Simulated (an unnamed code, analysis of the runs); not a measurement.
# Scatterers in a linear Al chain, part 5 of 5

Wanted: T(E), conductance and thermopower of the chain with each of a few defects.

unnamed code; DFT PBE, plane waves, PAW; relaxation of a chain's period (the session's first sound run).

So far, transmission at the energy nearest the Fermi level, one spin: step 5 (the open system, 14 atoms) 0.0203; step 8 (transmission between the leads, 16 atoms) 0.228.

### 10. Transmission, 14 atoms

This step: DFT PBE, plane waves, PAW; transmission of a junction in a chain (unnamed code).

System of this step: linear Al chain, one atom moved sideways, not relaxed. The cell holds 14 atoms: 14 Al. Its edges and angles: a = 7.500 Å, b = 7.500 Å, c = 33.813 Å, α = 90.0°, β = 90.0°, γ = 90.0°. Regions: held atoms, 8 atoms (8 Al); free atoms, 6 atoms (6 Al). Vacuum lies along a and b. The structure's axis is c.

The transmission is computed for this geometry in the same way.

Contents of input.yaml:

```yaml
crystal:
  lattice:
    - [7.5, 0.0, 0.0]
    - [0.0, 7.5, 0.0]
    - [0.0, 0.0, 33.8126999044]
  atoms:
    - { symbol: Al, position: [0.5, 0.5, 0.0] }
    - { symbol: Al, position: [0.5, 0.5, 0.071428571] }
    - { symbol: Al, position: [0.5, 0.5, 0.142857143] }
    - { symbol: Al, position: [0.5, 0.5, 0.214285714] }
    - { symbol: Al, position: [0.5, 0.5, 0.285714286] }
    - { symbol: Al, position: [0.5, 0.5, 0.357142857] }
    - { symbol: Al, position: [0.5, 0.5, 0.428571429] }
    - { symbol: Al, position: [0.553333333, 0.5, 0.5] }
    - { symbol: Al, position: [0.5, 0.5, 0.571428571] }
    - { symbol: Al, position: [0.5, 0.5, 0.642857143] }
    - { symbol: Al, position: [0.5, 0.5, 0.714285714] }
    - { symbol: Al, position: [0.5, 0.5, 0.785714286] }
    - { symbol: Al, position: [0.5, 0.5, 0.857142857] }
    - { symbol: Al, position: [0.5, 0.5, 0.928571429] }
kpoints:
  mp_grid: { grid: [1, 1, 4] }
scf:
  occupations: { method: fermi_dirac, width: 0.05 }
hamiltonian:
  xc: pbe
output:
  transmission:
    e_range: [-2, 2]
    de: 0.035
    kmesh: [1, 1]
    reduced_basis: true
    leads: [[13, 0]]
  dos: { projected: true, e_range: [-4, 3] }
  write_potential: true
  write_density: true
  volumetric_format: npy
```

Launch:

```sh
$ dft run input.yaml --threads 4 --pin off --max-ram 8192MiB --backend cpu --events-out ev --progress --plain --runs-dir out
```

Numbers of over 12 decimals in the logs are rounded to 6 here.

The program printed:

```text
[...]
Crystal: 14 atoms, lattice volume = 1901.964 Å³
Basis set: ecut = 420 eV, 37217 PW (Γ)
Bands: 35, of which v1, the nominal top of the filled ones, is band 21 counted from 1 (20 counted from 0)
Symmetry: 4 space group operations
[...]
k-points: 3 of 4
[...]
SCF iter   1: F=—  HF=-7497.937258 eV  |F-HF|=—  |Δ(HF+E_count)|=         —  Δρ=2.12e-3  dr2=1.09e-1  ethr=1.77e-3  ⟨swp⟩=13.3  Hψ=693  notcnv=0
[...]
SCF iter   8: F=-7497.949881 eV  HF=-7497.949881 eV  |F-HF|=2.34e-8  |Δ(HF+E_count)|=   9.63e-9  Δρ=5.57e-7  dr2=3.55e-8  ethr=2.38e-10  ⟨swp⟩=8.3  Hψ=290  notcnv=0
SCF 1 converged in 8 iterations: F = -7497.949881 eV  dr2 = 3.55e-8
[...]
transmission: 42 of 252 steps passed
transmission: 84 of 252 steps passed
[...]
transmission: 252 of 252 steps passed
[...]
SCF converged after 8 iterations
Free energy (F): -7497.949881 eV
[...]
Internal energy: -7497.789436 eV  (E = F + TS)
E sigma→0 (E₀):  -7497.869659 eV
Entropy (-TS):   -0.160444 eV (-11.460 meV/atom)
Fermi energy:    -2.515472 eV
[...]
--- Band table (eV) ---
  k-point 0: bands = [... 17 lower, -2.7727, -2.7724, -2.7639, -2.4235, -2.4067, -2.4057, -2.3962, -1.8682, ... 10 higher]
  k-point 1: bands = [... 17 lower, -2.8218, -2.7078, -2.6994, -2.5266, -2.5157, -2.2883, -2.2709, -1.9895, ... 10 higher]
  k-point 2: bands = [... 17 lower, -2.8556, -2.6285, -2.6199, -2.6194, -2.6110, -2.1562, -2.1332, -2.1294, ... 10 higher]
--- Transmission ---
  basis      : 497 plane waves across, 42 finite elements along
  points     : 1, standing for a mesh of 1 x 1
[...]
filled         : 3.7 meV over the level at which it is neutral
    channels       : 2.000000e0 a spin
[...]
junction   : crystal 0 to crystal 0, 0.51 to 31.91 Å
    transmission   : 1.987720e0 a spin
[...]
conductance    : 2.7378e14 S/m² at 300 K (2.7378e14 on every other energy)
[...]
resistance     : 2.2738e-5 Ω µm² beyond half of each lead's own
```

Elapsed: 18 s, on 4 threads of Arm Neoverse V1, shared host; peak memory 1.4 GiB.

Numbers from this step:

```
energy at zero smearing                                      : -7497.8697 eV
transmission at the energy nearest the Fermi level, one spin : 1.988
step of the lead's Hamiltonian                               : 0.6 meV
conductance of the junction                                  : 1.988 G₀
```

The transmission, one spin by energy, zero at the Fermi level:

```
energy (eV)  transmission, one spin
     -2.000                   0.995
     -1.895                   0.995
     -1.790                   0.994
     -1.685                   0.994
     -1.615                   0.993
     -1.510                   0.992
     -1.405                   0.989
     -1.300                   0.908
     -1.195                       0
     -1.090                       0
     -0.985                       0
     -0.915                       0
     -0.810                       0
     -0.705                       0
     -0.600                       0
     -0.495                       0
     -0.390                       0
     -0.285                    1.98
     -0.215                    1.98
     -0.110                    1.99
     -0.005                    1.99
      0.100                    1.99
      0.205                    1.98
      0.310                    1.98
      0.415                    1.98
      0.485                    1.97
      0.590                    1.96
      0.695                    1.93
      0.800                    2.30
      0.905                    2.74
      1.010                    2.85
      1.115                    2.90
      1.185                    2.92
      1.290                    2.95
      1.395                    2.96
      1.500                    2.97
      1.605                    2.98
      1.710                    2.99
      1.815                    2.99
      1.885                    2.99
```

Table of open channels of the lead, one spin by energy, zero at the Fermi level:

```
energy (eV)  open channels of the lead, one spin
     -2.000                                    1
     -1.895                                    1
     -1.790                                    1
     -1.685                                    1
     -1.615                                    1
     -1.510                                    1
     -1.405                                    1
     -1.300                                    1
     -1.195                                    0
     -1.090                                    0
     -0.985                                    0
     -0.915                                    0
     -0.810                                    0
     -0.705                                    0
     -0.600                                    0
     -0.495                                    0
     -0.390                                    0
     -0.285                                    2
     -0.215                                    2
     -0.110                                    2
     -0.005                                    2
      0.100                                    2
      0.205                                    2
      0.310                                    2
      0.415                                    2
      0.485                                    2
      0.590                                    2
      0.695                                    2
      0.800                                    3
      0.905                                    3
      1.010                                    3
      1.115                                    3
      1.185                                    3
      1.290                                    3
      1.395                                    3
      1.500                                    3
      1.605                                    3
      1.710                                    3
      1.815                                    3
      1.885                                    3
```

Projected DOS an atom over height of the atomic layer and energy from the Fermi level. Layers: Al Al Al Al Al Al Al Al Al Al Al Al Al Al (hydrogen named only where alone); broadened by a Gaussian of 0.15 eV, since few k-points sample the long cell.

Values in states/eV, 22 rows by 14 columns, each cell a mean:
```
0.87 0.84 0.88 0.84 0.89 0.84 0.87 0.93 0.87 0.84 0.89 0.84 0.88 0.84
0.98 0.89 0.97 0.87 0.94 0.83 0.90 0.89 0.90 0.83 0.94 0.87 0.97 0.89
0.99 1.07 0.99 1.03 1.01 0.97 1.02 0.98 1.02 0.97 1.01 1.03 0.99 1.07
0.91 0.91 0.88 0.96 0.86 0.95 0.93 0.89 0.93 0.95 0.86 0.96 0.88 0.91
0.98 0.94 0.98 0.97 0.93 1.03 0.96 0.99 0.96 1.03 0.93 0.97 0.98 0.94
1.18 1.22 1.22 1.18 1.22 1.25 1.21 1.25 1.21 1.25 1.22 1.18 1.22 1.22
1.80 1.79 1.78 1.80 1.82 1.83 1.81 1.84 1.81 1.83 1.82 1.80 1.78 1.79
1.68 1.69 1.69 1.69 1.68 1.68 1.66 1.65 1.66 1.68 1.68 1.69 1.69 1.69
0.35 0.35 0.35 0.34 0.34 0.33 0.33 0.32 0.33 0.33 0.34 0.34 0.35 0.35
0.01 0.01 0.01 0.01 0.01 0.01 0.01 0.01 0.01 0.01 0.01 0.01 0.01 0.01
0.11 0.11 0.12 0.12 0.13 0.13 0.14 0.14 0.14 0.13 0.13 0.12 0.12 0.11
0.30 0.30 0.31 0.33 0.35 0.36 0.39 0.41 0.39 0.36 0.35 0.33 0.31 0.30
0.33 0.32 0.31 0.30 0.29 0.29 0.30 0.31 0.30 0.29 0.29 0.30 0.31 0.32
0.31 0.30 0.27 0.23 0.22 0.23 0.25 0.27 0.25 0.23 0.22 0.23 0.27 0.30
0.23 0.23 0.24 0.24 0.23 0.22 0.23 0.23 0.23 0.22 0.23 0.24 0.24 0.23
0.20 0.22 0.25 0.27 0.25 0.22 0.22 0.23 0.22 0.22 0.25 0.27 0.25 0.22
0.21 0.22 0.24 0.24 0.23 0.21 0.23 0.24 0.23 0.21 0.23 0.24 0.24 0.22
0.26 0.24 0.21 0.22 0.25 0.25 0.23 0.22 0.23 0.25 0.25 0.22 0.21 0.24
0.26 0.24 0.22 0.24 0.26 0.23 0.23 0.25 0.23 0.23 0.26 0.24 0.22 0.24
0.23 0.24 0.25 0.23 0.24 0.25 0.24 0.24 0.24 0.25 0.24 0.23 0.25 0.24
0.24 0.26 0.26 0.24 0.25 0.26 0.26 0.25 0.26 0.26 0.25 0.24 0.26 0.26
0.25 0.25 0.26 0.25 0.25 0.26 0.26 0.25 0.26 0.26 0.25 0.25 0.26 0.25
```
Columns: height of the atomic layer (Å) from 0 to 31.4; rows upwards: energy from the Fermi level (eV) from -3.98 to 1.47.

The conductance is 1.99 G₀, with 2 channels a spin open in the lead. The lead's Hamiltonian steps by 0.6 meV, which the program lets pass, though it counts in the error estimate.

### 11. Landauer integrals, 14 atoms (run 2)

This step: Landauer integrals over the computed T(E), interpolated linearly between its energies (analysis of the runs above).

Numbers from this step:

| Quantity | Value |
| --- | --- |
| conductance at 300 K, interpolated from T(E) | 1.988 G₀ |
| thermopower at 300 K | 0.02307 μV/K |
| Lorenz number over L0 | 0.9992 |

T(E) held rigid; rough near sharp steps of T(E). Table of conductance at 300 K by shift of the leads' level:

shift of the leads' level (eV), log10 conductance at 300 K (G₀) and a bar from the least value:
```
    -1.65        0.0 ########################
    -1.50        0.0 ########################
    -1.40        0.0 ########################
    -1.25       -0.7 ###############
    -0.50       -1.8 
    -0.35        0.1 ##########################
    -0.25        0.3 ############################
    -0.10        0.3 ############################
     0.00        0.3 ############################
     0.15        0.3 ############################
     0.25        0.3 ############################
     0.40        0.3 ############################
     0.50        0.3 ############################
     0.65        0.3 ############################
     0.75        0.3 ############################
     0.90        0.4 #############################
     1.00        0.5 ##############################
     1.15        0.5 ##############################
     1.25        0.5 ##############################
     1.40        0.5 ##############################
     1.50        0.5 ##############################
     1.65        0.5 ##############################
```

T(E) held rigid; rough near sharp steps of T(E). The thermopower at 300 K by shift of the leads' level:

shift of the leads' level (eV), thermopower at 300 K (μV/K) and a bar from the least value:
```
    -1.65          0 ###############
    -1.55          0 ###############
    -1.45          2 ###############
    -1.40          7 ###############
    -1.30         85 ##################
    -1.20        353 ##############################
    -0.45       -336 
    -0.35        -75 ###########
    -0.25         -5 ##############
    -0.20         -1 ###############
    -0.10          0 ###############
     0.00          0 ###############
     0.10          0 ###############
     0.20          0 ###############
     0.30          0 ###############
     0.35          0 ###############
     0.45          0 ###############
     0.55          0 ###############
     0.65          1 ###############
     0.75        -11 ##############
     0.85        -13 ##############
     0.90         -7 ##############
     1.00         -2 ###############
     1.10         -1 ###############
     1.20         -1 ###############
     1.30          0 ###############
     1.40          0 ###############
     1.45          0 ###############
     1.55          0 ###############
     1.65          0 ###############
```

The two levels move by half the bias each and T(E) is held rigid. Current from the zero-bias T(E) against bias:

```
bias (V)  current from the zero-bias T(E) (μA)
   0.000                                     0
   0.100                                  15.4
   0.200                                  30.8
   0.300                                  46.2
   0.400                                  61.6
   0.500                                  76.9
   0.600                                  92.0
   0.700                                   106
   0.800                                   117
   0.900                                   126
   1.000                                   134
   1.100                                   141
   1.200                                   149
   1.300                                   157
   1.400                                   164
   1.500                                   172
   1.600                                   180
   1.700                                   189
   1.800                                   199
   1.900                                   210
   2.000                                   221
```

The thermopower is 0.0231 μV/K. The Lorenz ratio is 1.00, where the Wiedemann-Franz law gives 1. Moving the level by up to 0.1 eV either way gives -0.071 to 0.062 μV/K.

### 12. Summary of results

```yaml
conductance_of_the_perfect_wire: 2.00 G₀
conductance_two_al_replaced_by_li_2_periods_apart: 0.0213 G₀
thermopower_two_al_replaced_by_li_2_periods_apart: -47.1 μV/K
conductance_hh_set_into_the_chain: 0.221 G₀
thermopower_hh_set_into_the_chain: -4.65 μV/K
conductance_one_atom_moved_sideways_not_relaxed: 1.99 G₀
thermopower_one_atom_moved_sideways_not_relaxed: 0.0231 μV/K
```

In words: The lowest conductance comes with two Al replaced by Li, 2 periods apart (0.0213 G₀) and the highest with one atom moved sideways, not relaxed (1.99 G₀). With two Al replaced by Li, 2 periods apart, 1 % of the conductance of that run's own lead (2.00 G₀) is left, so it blocks most of the current. With HH set into the chain, 11 % of the conductance of that run's own lead (2.00 G₀) is left, so it blocks most of the current. With one atom moved sideways, not relaxed, 99 % of the conductance of that run's own lead (2.00 G₀) is left, so it scatters little at the Fermi level. Transport is coherent and elastic here: the atoms are frozen, so scattering by vibrations plays no part. The free region is short: held atoms still bear up to 0.7 eV/Å after a relaxation, and in that cell it isn't centred on the defect. One term of the program's error estimate for a conductance, of a junction or of the perfect wire, reaches 29 % in this session. The lead's cell of one atom keeps the chain straight and evenly spaced; a zigzag or dimerised form may lie lower.

[Logs are printed without paths, hosts, clocks, repeated set-up lines and the standing remarks that a program may print on its own settings, such as how far it seeks lower states.]

[Hosts, paths, dates, database ids (printed as entryN), source tags and the programs' standing remarks are cut or masked in the printed files.]
